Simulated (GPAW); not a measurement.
Entries from a set of simulations; values are calculated unless marked as measured.

```
2H-WS2 monolayer in an electric field
1.0
     3.18534    0.00000    0.00000
    -1.59267    2.75859    0.00000
     0.00000    0.00000   17.14430
S W
2 1
Direct
  0.33333 0.66667 0.40830
  0.33333 0.66667 0.59170
  0.00000 0.00000 0.50000
# method: GPAW, PAW setups; slab in vacuum (and 2 further levels or steps)
# program: GPAW 26.7.0
# settings of one run: mode pw, cutoff 400 eV, PBE, k mesh (12, 12), fermi-dirac smearing, smearing width 0.05 eV, nbands 160, dipole on, probe 4.8 Å, vac 7 Å
# cost: 10 runs, 12 min in all on 1 thread of Arm Neoverse V2, shared host (the runs of this entry)
# notes: The layer’s cell and atoms come from the relaxation; spin-orbit coupling and temperature are left out.
# work function, both faces (Fermi level placed in the gap by the smearing): 4.80 eV
# ionisation energy from the upper face (highest filled level on the mesh): 5.73 eV
# electron affinity from the upper face (lowest empty Kohn-Sham level on the mesh): 3.91 eV
# dipole along the normal: -1.9e-4 e Å
# induced dipole per field: 0.247 e Å per V/Å
# out-of-plane polarisability per area, α/(ε0 A): 5.09 Å
```

[Logs are printed without paths, hosts, clocks, repeated set-up lines and the standing remarks that a program may print on its own settings, such as how far it seeks lower states.]

[Hosts, paths, dates, database ids (printed as entryN), source tags and the programs' standing remarks are cut or masked in the printed files.]
